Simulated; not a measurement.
# 2H-TaSSe bilayer (AA) in a perpendicular field, part 2 of 3

What dipole does a perpendicular field induce in the 2H-TaSSe bilayer (AA)? A positive field points along +c.

Plane-wave DFT, PBE-D3(BJ), built-in PAW.

So far. Step 2 (Relaxation): The lattice constant a goes from 3.405 to 3.369 Å.

### Step 3. Single point, field 0

A sawtooth potential applies the field, turning back in the middle of the vacuum. With the dipole correction the typed value is the field outside the slab. The induced dipole is small, so the SCF threshold is tight.

The cell differs from the one that the last finished run ended in (c 51.599 → 27.901 Å).

input.yaml reads:

```yaml
crystal:
  lattice:
    - [3.3694173118, 0.0, 0.0]
    - [-1.6847086559, 2.918000988, 0.0]
    - [0.0, 0.0, 27.9009392857]
  atoms:
    - { symbol: Se, position: [0.3333333333, 0.6666666667, 0.3225697855] }
    - { symbol: Ta, position: [0.0, 0.0, 0.3847013083] }
    - { symbol: S, position: [0.3333333333, 0.6666666667, 0.4387621459] }
    - { symbol: Se, position: [0.3333333333, 0.6666666667, 0.5611643682] }
    - { symbol: Ta, position: [0.0, 0.0, 0.6229558158] }
    - { symbol: S, position: [0.3333333333, 0.6666666667, 0.6774302145] }
kpoints:
  mp_grid: { grid: [18, 18, 1] }
  band_path:
    path: [[0, 0, 0], [0.5, 0, 0], [0.33333333, 0.33333333, 0], [0, 0, 0]]
    npoints: 16
hamiltonian:
  xc: pbe
  dispersion: d3bj
scf:
  occupations: { method: fermi_dirac, width: 0.02585 }
  convergence: { dr2_threshold: 1.0e-10 }
efield:
  axis: 3
  dipole_correction: true
  ramp_position: 0.97
  ramp_width: 0.06
  amplitude: 0
output:
  dos: { projected: true, e_range: [-6, 5] }
  bader: true
  write_potential: true
  write_density: true
  volumetric_format: npy
  elf: true
```

Launch:

```console
$ dft run input.yaml --threads 4 --pin off --max-ram 6144MiB --backend cpu --events-out ev --progress --plain --runs-dir out
```

Numbers of over 12 decimals in the logs are rounded to 6 here.

The program printed:

```text
[...]
Crystal: 6 atoms, lattice volume = 274.321 Å³
Basis set: ecut = 420 eV, 5385 PW (Γ)
Bands: 42, of which v1, the nominal top of the filled ones, is band 35 counted from 1 (34 counted from 0)
Symmetry: 6 space group operations
[...]
k-points: 37 of 324 (time reversal used)
[...]
SCF iter   1: F=—  HF=-32614.592069 eV  |F-HF|=—  |Δ(HF+E_count)|=         —  Δρ=9.78e-3  dr2=1.08e1  ethr=1.77e-3  p=-0.066 e·Å  D=-4.35e-2 V/Å  ΔV_dip=1.21 eV  dr2_dipole=5.15e0  V_vac-E_F(+/−)=5.75/4.53 eV  ⟨swp⟩=8.0  Hψ=6372  notcnv=0  defer=9
efield: sawtooth ramp at fractional position 0.9700 (set: `efield.ramp_position`, or a place that a band, a saddle search or an elastic batch's reference lends), width 0.0600; the density the first Hamiltonian is built on has a dipole p = -0.066 e·Å; the dipole correction subtracts the counter field D = -4.35e-2 V/Å, which shifts the + side's vacuum level by +1.21 eV against the − side's; the planar-averaged density in the ramp window peaks in size at 2.9e-5 e/Å³
[...]
SCF iter   2: F=—  HF=-32614.485291 eV  |F-HF|=—  |Δ(HF+E_count)|=   1.07e-1  Δρ=4.46e-3  dr2=1.56e0  ethr=1.77e-3  p=0.022 e·Å  D=1.47e-2 V/Å  ΔV_dip=-0.41 eV  dr2_dipole=8.32e-1  V_vac-E_F(+/−)=5.68/6.09 eV  ⟨swp⟩=2.3  Hψ=2146  notcnv=0  defer=53
[...]
SCF iter  11: F=-32614.446556 eV  HF=-32614.446556 eV  |F-HF|=2.18e-11  |Δ(HF+E_count)|=  6.11e-10  Δρ=1.09e-7  dr2=5.90e-11  ethr=1.00e-12  p=-0.014 e·Å  D=-9.48e-3 V/Å  ΔV_dip=0.26 eV  dr2_dipole=1.04e-11  V_vac-E_F(+/−)=5.74/5.47 eV  ⟨swp⟩=10.9  Hψ=6114  notcnv=0
SCF 1 converged in 11 iterations: F = -32614.446556 eV  dr2 = 5.90e-11
[...]
NSCF: frozen V_eff on 49 k-points
efield: sawtooth ramp at fractional position 0.9700 (kept from the solve that this one continues, or follows in the run), width 0.0600; the density the first Hamiltonian is built on has a dipole p = -0.014 e·Å; the dipole correction subtracts the counter field D = -9.48e-3 V/Å, which shifts the + side's vacuum level by +0.26 eV against the − side's; the planar-averaged density in the ramp window peaks in size at 6.3e-6 e/Å³
WARN: The output density's exchange-correlation potential varies sharply where the density is thin. Do not read a vacuum level from v_tot or v_xc, or from such a field of the output density. On a cell that repeats whose density bears no net charge and no dipole along the vacuum's axis use v_es (v_loc + v_h of the components); under efield.dipole_correction with no amplitude use v_es + v_field, which holds any externa [...]
SCF converged after 11 iterations
Free energy (F): -32614.446556 eV
[...]
Internal energy: -32614.435335 eV  (E = F + TS)
E sigma→0 (E₀):  -32614.440945 eV
Entropy (-TS):   -0.011221 eV (-1.870 meV/atom)
Fermi energy:    1.659605 eV
Dipole field:    D = -0.009472 V/Å  (p = -0.014360 e·Å, saw-weighted, corrected)
Work function:   Φ+ = 5.7358 eV   Φ− = 5.4715 eV
Levels:          The Fermi level and band energies are counted from a zero that moves with the ramp; work functions are not
[...]
--- Band table (eV; the first three rows and the last of 37) ---
  k-point 0: bands = [... 31 lower, 0.7870, 0.8255, 0.8255, 2.3462, 2.8577, 4.8883, 4.8883, 4.9482, ... 3 higher]
  k-point 1: bands = [... 31 lower, 0.7254, 0.7661, 0.8311, 2.3235, 2.7942, 4.7871, 4.8316, 4.9236, ... 3 higher]
  k-point 2: bands = [... 31 lower, 0.5747, 0.6224, 0.8334, 2.2313, 2.5950, 4.4930, 4.6340, 4.8440, ... 3 higher]
  k-point 36: bands = [... 31 lower, -1.1046, -0.4156, 0.1511, 2.2578, 2.3214, 3.9537, 3.9710, 5.3496, ... 3 higher]
--- Bader charges: 6 sites ---
  site symbol  charge [e]  shift [e]
     0     Se     -0.7331     0.0026
     1     Ta      1.6362     0.0053
     2      S     -0.9159     0.0026
     3     Se     -0.7248     0.0026
     4     Ta      1.6405     0.0052
     5      S     -0.9029     0.0026
  estimated error of the sums over rays = 7.3e-4 e
```

The job ended after 39 s (4 threads of Intel Xeon Platinum 8259CL at 2.50GHz (Skylake/Cascade Lake), shared host; peak memory 1 GiB).

In the SCF lines HF is the Harris–Foulkes energy and dr2 the Hartree energy of the density residual, in eV; the loop may stop once dr2 is under the threshold and the program's other checks hold. Hψ counts applications of the Hamiltonian.

Numbers from this step:

* energy at zero smearing: -32614.4409 eV
* work function, upper face: 5.736 eV
* work function, lower face: 5.472 eV
* dipole along the normal: -0.01436 e·Å
* step between the vacuum levels: 0.2643 eV

Running mean over a fixed 2.8 Å (it still follows the layers) of the planar mean; the ramp of the sawtooth is left out. Table of electron's electrostatic potential energy less the Fermi level by z:

| z (Å) | electron's electrostatic potential energy less the Fermi level (eV) |
| --- | --- |
| 4 | 5.47 |
| 5 | 5.47 |
| 6 | 5.42 |
| 7 | 4.49 |
| 8 | 1.21 |
| 9 | -3.02 |
| 10 | -8.20 |
| 11 | -9.24 |
| 12 | -6.37 |
| 13 | -0.463 |
| 14 | 1.99 |
| 15 | -0.174 |
| 16 | -5.42 |
| 17 | -8.65 |
| 18 | -9.16 |
| 19 | -3.71 |
| 20 | 1.41 |
| 21 | 5.19 |
| 22 | 5.71 |
| 23 | 5.73 |
| 24 | 5.74 |

The density of states has structure finer than the step of the table below, so its rows give means over 0.25 eV, whole bins alone (the curve runs from -6 to 1.99 eV). Peaks (eV: height): -3.990: 13.8, -3.710: 9.28, -3.630: 10.1, -2.910: 12.3, -2.770: 11.1, -1.340: 11.5, -1.200: 9.97.

Table of density of states by energy, zero at the Fermi level; means over each step:

| energy (eV) | density of states (states/eV a cell) |
| --- | --- |
| -5.75 | 1.40 |
| -5.50 | 2.74 |
| -5.25 | 3.84 |
| -5.00 | 5.20 |
| -4.75 | 4.08 |
| -4.50 | 3.99 |
| -4.25 | 4.45 |
| -4.00 | 7.53 |
| -3.75 | 4.75 |
| -3.50 | 4.05 |
| -3.25 | 2.50 |
| -3.00 | 7.00 |
| -2.75 | 7.62 |
| -2.50 | 5.05 |
| -2.25 | 3.45 |
| -2.00 | 3.62 |
| -1.75 | 5.14 |
| -1.50 | 4.69 |
| -1.25 | 8.58 |
| -1.00 | 4.53 |
| -0.75 | 1.50 |
| -0.50 | 0.660 |
| -0.25 | 4.08 |
| 0.00 | 5.54 |
| 0.25 | 2.86 |
| 0.50 | 1.86 |
| 0.75 | 0.606 |
| 1.00 | 0.342 |
| 1.25 | 0.0885 |
| 1.50 | 0 |

Projected DOS per atom over height of the atomic layer and energy from the Fermi level. Layers: Se Ta S Se Ta S from below.

Ten even steps from '0' (0.00 states/eV) to '9' (1.87 states/eV), each cell a mean:
```
000000
000000
000000
010010
040040
192191
041041
200101
943833
733834
724624
212223
346345
559559
213212
334446
446436
435523
333344
246344
223222
001000
```
Columns: height of the atomic layer (Å) from 9 to 18.9 (not evenly spaced); rows upwards: energy from the Fermi level (eV) from -5.96 to 1.96.

The electronic bands at the labelled points (eV, zero at the Fermi level):

| point | band 31 | band 32 | band 33 | band 34 | band 35 | band 36 | band 37 | band 38 |
| --- | --- | --- | --- | --- | --- | --- | --- | --- |
| Γ | -0.87 | -0.87 | -0.83 | -0.83 | 0.69 | 1.20 | 3.23 | 3.23 |
| halfway | -1.65 | -1.28 | -1.23 | -1.07 | -0.10 | 0.03 | 2.58 | 2.93 |
| M | -1.94 | -1.35 | -0.99 | -0.93 | -0.42 | -0.22 | 3.44 | 3.46 |
| halfway | -2.42 | -2.33 | -1.91 | -1.36 | 0.13 | 0.24 | 3.00 | 3.03 |
| K | -2.90 | -2.76 | -2.08 | -1.51 | 0.60 | 0.66 | 2.29 | 2.31 |
| halfway | -1.81 | -1.77 | -1.27 | -0.87 | -0.08 | 0.00 | 2.36 | 2.67 |
| Γ | -0.87 | -0.87 | -0.83 | -0.83 | 0.69 | 1.20 | 3.23 | 3.23 |

ELF in the ca plane at fractional y = 0.667, with atoms of Se and S within 0.2 Å of it. It is the smooth field of the valence electrons, not physical close to the nuclei.

Values, 5 rows by 16 columns, each cell a mean:
```
0.00 0.00 0.00 0.00 0.00 0.02 0.14 0.29 0.20 0.21 0.24 0.09 0.03 0.20 0.26 0.23
0.00 0.00 0.00 0.00 0.01 0.16 0.50 0.60 0.29 0.27 0.61 0.38 0.14 0.55 0.55 0.20
0.00 0.00 0.00 0.00 0.07 0.56 0.83 0.59 0.48 0.51 0.61 0.78 0.36 0.74 0.63 0.33
0.00 0.00 0.00 0.00 0.09 0.62 0.83 0.42 0.48 0.52 0.39 0.81 0.39 0.67 0.52 0.34
0.00 0.00 0.00 0.00 0.03 0.32 0.72 0.72 0.39 0.38 0.77 0.60 0.24 0.74 0.69 0.25
```
Columns run along c (16.0 Å, from fractional 0.07 to 0.64 of the cell), rows up along a (3.4 Å). Atoms in or near the plane, at fractional coordinates: Se at (0.32, 0.33), S at (0.44, 0.33), Se at (0.56, 0.33).

Electrostatic potential energy in the ca plane at fractional y = 0.667, with atoms of Se and S within 0.2 Å of it. With pseudopotentials it is smooth inside the atoms' cores, unlike the true potential.

Values in eV, 5 rows by 16 columns, each cell a mean:
```
  7   7   7   7   7   7   6   4  -7  -9   3   6   7   5   2 -11
  7   7   7   7   7   7   3  -2  -3  -5  -1   5   6   0  -2  -6
  7   7   7   7   7   7  -7 -13  -3  -3 -22  -5   5 -12 -13   1
  7   7   7   7   7   7  -8  -9  -4  -5 -24  -8   5 -11 -12   1
  7   7   7   7   7   7   0 -10  -2  -3  -9   2   6  -5  -7  -3
```
Columns run along c (16.0 Å, from fractional 0.07 to 0.64 of the cell; values clipped at the 3rd and 97th percentile), rows up along a (3.4 Å). Atoms in or near the plane, at fractional coordinates: Se at (0.32, 0.33), S at (0.44, 0.33), Se at (0.56, 0.33).

Valence density in the ca plane at fractional y = 0.667, with atoms of Se and S within 0.2 Å of it. It is the smooth field of the valence electrons, not physical close to the nuclei.

Ten steps, logarithmic in the rise over the least value, from '0' (0 e/Å³) to '9' (29 e/Å³), each cell a mean:
```
00000000000000011112221110000000001111221110
00000000000000001112221100000000000111221100
00000000000000111111111111000000111111111111
00000000000001233211112222100001233221111222
00000000000012576321112333210002367421112333
00000000000013799521112312320012599631112322
00000000000013698421112323310012488621112322
00000000000012344221112333210001244321112233
00000000000001122111111221100000122211111222
```
Columns run along c (16.0 Å, from fractional 0.13 to 0.70 of the cell), rows up along a (3.4 Å). Atoms in or near the plane, at fractional coordinates: Se at (0.32, 0.33), S at (0.44, 0.33), Se at (0.56, 0.33), S at (0.68, 0.33).

The work function of the upper face is 5.74 eV.

### Step 4. Single point, field 0.05 V/Å

input.yaml, as its differences from that of step 3:

```diff
@@ -28,6 +28,4 @@
   ramp_width: 0.06
-  amplitude: 0
+  amplitude: 0.05
 output:
-  dos: { projected: true, e_range: [-6, 5] }
-  bader: true
   write_potential: true
@@ -35,2 +33 @@
   volumetric_format: npy
-  elf: true
```

The program printed:

```text
[...]
Crystal: 6 atoms, lattice volume = 274.321 Å³
Basis set: ecut = 420 eV, 5385 PW (Γ)
Bands: 42, of which v1, the nominal top of the filled ones, is band 35 counted from 1 (34 counted from 0)
Symmetry: 6 space group operations
[...]
k-points: 37 of 324 (time reversal used)
[...]
k-point 0: bands = [... 31 lower, 0.7855, 0.8223, 0.8223, 2.3465, 2.8564, 4.8864, 4.8864, 4.9464, ... 3 higher]
  k-point 1: bands = [... 31 lower, 0.7239, 0.7629, 0.8282, 2.3238, 2.7929, 4.7853, 4.8266, 4.9241, ... 3 higher]
  k-point 2: bands = [... 31 lower, 0.5731, 0.6189, 0.8302, 2.2313, 2.5936, 4.4896, 4.6297, 4.8418, ... 3 higher]
  k-point 36: bands = [... 31 lower, -1.1062, -0.4182, 0.1492, 2.2557, 2.3195, 3.9516, 3.9697, 5.3475, ... 3 higher]
[key lines of the parts left out:]
SCF converged after 13 iterations
Free energy (F): -32614.446649 eV
Fermi energy:    1.658066 eV
Dipole field:    D = 0.011954 V/Å  (p = 0.018122 e·Å, saw-weighted, corrected)
```

Run time: 19 s. Hardware: 4 threads; peak memory 0.95 GiB; 73 s of CPU time.

The dipole is 0.0181 e·Å, 0.0325 e·Å from its value without field.

### Step 5. Single point, field -0.05 V/Å

input.yaml, as its differences from that of step 4:

```diff
@@ -28,3 +28,3 @@
   ramp_width: 0.06
-  amplitude: 0.05
+  amplitude: -0.05
 output:
```

The program printed:

```text
[...]
Crystal: 6 atoms, lattice volume = 274.321 Å³
Basis set: ecut = 420 eV, 5385 PW (Γ)
Bands: 42, of which v1, the nominal top of the filled ones, is band 35 counted from 1 (34 counted from 0)
Symmetry: 6 space group operations
[...]
k-points: 37 of 324 (time reversal used)
[...]
k-point 0: bands = [... 31 lower, 0.7883, 0.8285, 0.8285, 2.3456, 2.8589, 4.8900, 4.8900, 4.9499, ... 3 higher]
  k-point 1: bands = [... 31 lower, 0.7267, 0.7692, 0.8340, 2.3230, 2.7954, 4.7887, 4.8363, 4.9226, ... 3 higher]
  k-point 2: bands = [... 31 lower, 0.5762, 0.6257, 0.8364, 2.2311, 2.5963, 4.4960, 4.6382, 4.8459, ... 3 higher]
  k-point 36: bands = [... 31 lower, -1.1030, -0.4131, 0.1529, 2.2598, 2.3232, 3.9556, 3.9722, 5.3515, ... 3 higher]
[key lines of the parts left out:]
SCF converged after 13 iterations
Free energy (F): -32614.448086 eV
Fermi energy:    1.661008 eV
Dipole field:    D = -0.030900 V/Å  (p = -0.046844 e·Å, saw-weighted, corrected)
```

Elapsed: 18 s, on 4 threads; peak memory 0.96 GiB; 70 s of CPU time.

The dipole is -0.0468 e·Å, -0.0325 e·Å from its value without field.

### Step 6. Atoms held, field 0.1 V/Å

input.yaml, as its differences from that of step 5:

```diff
@@ -28,3 +28,3 @@
   ramp_width: 0.06
-  amplitude: -0.05
+  amplitude: 0.1
 output:
```

The program printed:

```text
[...]
Crystal: 6 atoms, lattice volume = 274.321 Å³
Basis set: ecut = 420 eV, 5385 PW (Γ)
Bands: 42, of which v1, the nominal top of the filled ones, is band 35 counted from 1 (34 counted from 0)
Symmetry: 6 space group operations
[...]
k-points: 37 of 324 (time reversal used)
[...]
k-point 0: bands = [... 31 lower, 0.7838, 0.8190, 0.8190, 2.3467, 2.8550, 4.8843, 4.8843, 4.9443, ... 3 higher]
  k-point 1: bands = [... 31 lower, 0.7222, 0.7595, 0.8251, 2.3239, 2.7915, 4.7832, 4.8215, 4.9221, ... 3 higher]
  k-point 2: bands = [... 31 lower, 0.5714, 0.6153, 0.8270, 2.2311, 2.5920, 4.4858, 4.6252, 4.8395, ... 3 higher]
  k-point 36: bands = [... 31 lower, -1.1079, -0.4211, 0.1472, 2.2534, 2.3174, 3.9495, 3.9681, 5.3453, ... 3 higher]
[key lines of the parts left out:]
SCF converged after 13 iterations
Free energy (F): -32614.448367 eV
Fermi energy:    1.656383 eV
Dipole field:    D = 0.033385 V/Å  (p = 0.050611 e·Å, saw-weighted, corrected)
```

The job ended after 19 s (4 threads; peak memory 0.96 GiB; 73 s of CPU time).

The dipole is 0.0506 e·Å, 0.0650 e·Å from its value without field.

### Step 7. Single point, field 0.2 V/Å

input.yaml, as its differences from that of step 6:

```diff
@@ -28,3 +28,3 @@
   ramp_width: 0.06
-  amplitude: 0.1
+  amplitude: 0.2
 output:
```

The program printed:

```text
[...]
Crystal: 6 atoms, lattice volume = 274.321 Å³
Basis set: ecut = 420 eV, 5385 PW (Γ)
Bands: 42, of which v1, the nominal top of the filled ones, is band 35 counted from 1 (34 counted from 0)
Symmetry: 6 space group operations
[...]
k-points: 37 of 324 (time reversal used)
[...]
k-point 0: bands = [... 31 lower, 0.7800, 0.8121, 0.8121, 2.3464, 2.8518, 4.8797, 4.8797, 4.9393, ... 3 higher]
  k-point 1: bands = [... 31 lower, 0.7183, 0.7523, 0.8186, 2.3235, 2.7882, 4.7784, 4.8106, 4.9174, ... 3 higher]
  k-point 2: bands = [... 31 lower, 0.5674, 0.6076, 0.8201, 2.2301, 2.5885, 4.4770, 4.6160, 4.8343, ... 3 higher]
  k-point 36: bands = [... 31 lower, -1.1116, -0.4273, 0.1430, 2.2483, 2.3129, 3.9447, 3.9647, 5.3401, ... 3 higher]
[key lines of the parts left out:]
SCF converged after 13 iterations
Free energy (F): -32614.456677 eV
Fermi energy:    1.652586 eV
Dipole field:    D = 0.076256 V/Å  (p = 0.115604 e·Å, saw-weighted, corrected)
```

Elapsed: 18 s, on 4 threads; peak memory 0.96 GiB; 70 s of CPU time.

The dipole is 0.116 e·Å, 0.130 e·Å from its value without field.

### Step 8. Atoms held, field 0.3 V/Å

input.yaml, as its differences from that of step 7:

```diff
@@ -28,4 +28,6 @@
   ramp_width: 0.06
-  amplitude: 0.2
+  amplitude: 0.3
 output:
+  dos: { projected: true, e_range: [-6, 5] }
+  bader: true
   write_potential: true
@@ -33 +35,2 @@
   volumetric_format: npy
+  elf: true
```

The program printed:

```text
[...]
Crystal: 6 atoms, lattice volume = 274.321 Å³
Basis set: ecut = 420 eV, 5385 PW (Γ)
Bands: 42, of which v1, the nominal top of the filled ones, is band 35 counted from 1 (34 counted from 0)
Symmetry: 6 space group operations
[...]
k-points: 37 of 324 (time reversal used)
[...]
k-point 36: bands = [... 31 lower, -1.1155, -0.4342, 0.1383, 2.2425, 2.3078, 3.9393, 3.9606, 5.3340, ... 3 higher]
--- Bader charges: 6 sites ---
  site symbol  charge [e]  shift [e]
     0     Se     -0.7475     0.0026
     1     Ta      1.6341     0.0053
     2      S     -0.9154     0.0026
     3     Se     -0.7251     0.0026
     4     Ta      1.6429     0.0052
     5      S     -0.8890     0.0027
  estimated error of the sums over rays = 7.2e-4 e
[key lines of the parts left out:]
SCF converged after 13 iterations
Free energy (F): -32614.471488 eV
Fermi energy:    1.648210 eV
Dipole field:    D = 0.119146 V/Å  (p = 0.180625 e·Å, saw-weighted, corrected)
```

Run time: 43 s. Hardware: 4 threads; peak memory 0.97 GiB.

The dipole is 0.181 e·Å, 0.195 e·Å from its value without field.

### Step 9. Response, atoms held

This step: plane-wave DFT, PBE-D3(BJ), built-in PAW; response to a field along the normal, atoms held.

The dipoles give the slope, and the difference of two potentials shows where the field is screened.

Numbers from this step:

* equivalent conductor thickness p/(ε₀AE): 11.96 Å
* distance between the outer atoms: 9.901 Å

Dipole of the cell against applied field:

| applied field (V/Å) | dipole of the cell (e·Å) |
| --- | --- |
| -0.050 | -0.0468 |
| 0.000 | -0.0144 |
| 0.050 | 0.0181 |
| 0.100 | 0.0506 |
| 0.200 | 0.116 |
| 0.300 | 0.181 |

Local field over the applied field, running mean. From the potentials at -0.05 and 0.05 V/Å; running mean over 2.5 Å. The local field over applied field by z:

| z (Å) | local field over applied field |
| --- | --- |
| 4.5 | 0.999 |
| 5.0 | 0.996 |
| 5.5 | 0.987 |
| 6.0 | 0.964 |
| 6.5 | 0.907 |
| 7.0 | 0.795 |
| 7.5 | 0.636 |
| 8.0 | 0.460 |
| 8.5 | 0.285 |
| 9.0 | 0.147 |
| 9.5 | 0.0763 |
| 10.0 | 0.0377 |
| 10.5 | 0.0197 |
| 11.0 | 0.0188 |
| 11.5 | 0.0120 |
| 12.0 | -0.00522 |
| 12.5 | -0.00365 |
| 13.0 | 8.1e-4 |
| 13.5 | 2.9e-4 |
| 14.0 | -0.00121 |
| 14.5 | -0.00172 |
| 15.0 | -0.00404 |
| 15.5 | -0.00978 |
| 16.0 | -0.0102 |
| 16.5 | 0.00419 |
| 17.0 | 0.0124 |
| 17.5 | 0.0193 |
| 18.0 | 0.0443 |
| 18.5 | 0.0994 |
| 19.0 | 0.203 |
| 19.5 | 0.361 |
| 20.0 | 0.542 |
| 20.5 | 0.717 |
| 21.0 | 0.861 |
| 21.5 | 0.945 |
| 22.0 | 0.981 |
| 22.5 | 0.994 |
| 23.0 | 0.998 |
| 23.5 | 0.999 |

The induced electron density oscillates, so the rows of the table below give means over windows of 1 Å about each position, cut where the curve ends. Its maxima inside the range that stand out by 2 % of the span (Å: e/Å³ per V/Å): 8.0: 0.00356, 10.8: 0.00163, 12.4: 2.4e-4, 14.7: 2.1e-4, 16.3: 2.5e-4, 17.9: 9.8e-4. Its minima: 10.2: -0.00123, 11.3: -2.3e-4, 13.1: -1.9e-4, 15.5: -2.1e-4, 17.3: -0.00104, 19.8: -0.00376.

Electrons, planar mean, per unit field. Table of induced electron density by z; means over each step:

| z (Å) | induced electron density (e/Å³ per V/Å) |
| --- | --- |
| 5 | 2.2e-5 |
| 6 | 2.0e-4 |
| 7 | 0.00132 |
| 8 | 0.00297 |
| 9 | 0.00101 |
| 10 | -5.0e-4 |
| 11 | 5.8e-4 |
| 12 | -1.8e-5 |
| 13 | -9.2e-5 |
| 14 | 4.1e-5 |
| 15 | 5.3e-5 |
| 16 | 6.1e-5 |
| 17 | -4.7e-4 |
| 18 | 2.2e-4 |
| 19 | -0.00131 |
| 20 | -0.00312 |
| 21 | -8.4e-4 |
| 22 | -1.0e-4 |
| 23 | -9.1e-6 |

By hand: between -0.05 and 0.05 V/Å the dipole changes by 0.06497 e·Å, a slope of 0.6497 e·Å²/V. A perfect conductor of thickness t has p = ε₀AEt, so t = 180.95 × 0.6497 / 9.832 = 11.96 Å (e/ε₀ = 180.95 V·Å, A in Å²).

The induced dipole is that of a conductor 11.96 Å thick.

[end of part 2 of 3]

[Logs are printed without paths, hosts, clocks, repeated set-up lines and the standing remarks that a program may print on its own settings, such as how far it seeks lower states.]

[Hosts, paths, dates, database ids (printed as entryN), source tags and the programs' standing remarks are cut or masked in the printed files.]

[Maps of the electrostatic potential energy from the program leave out the sawtooth potential of an applied field or a dipole correction, so their vacuum need not be flat; planar profiles and work functions include it.]
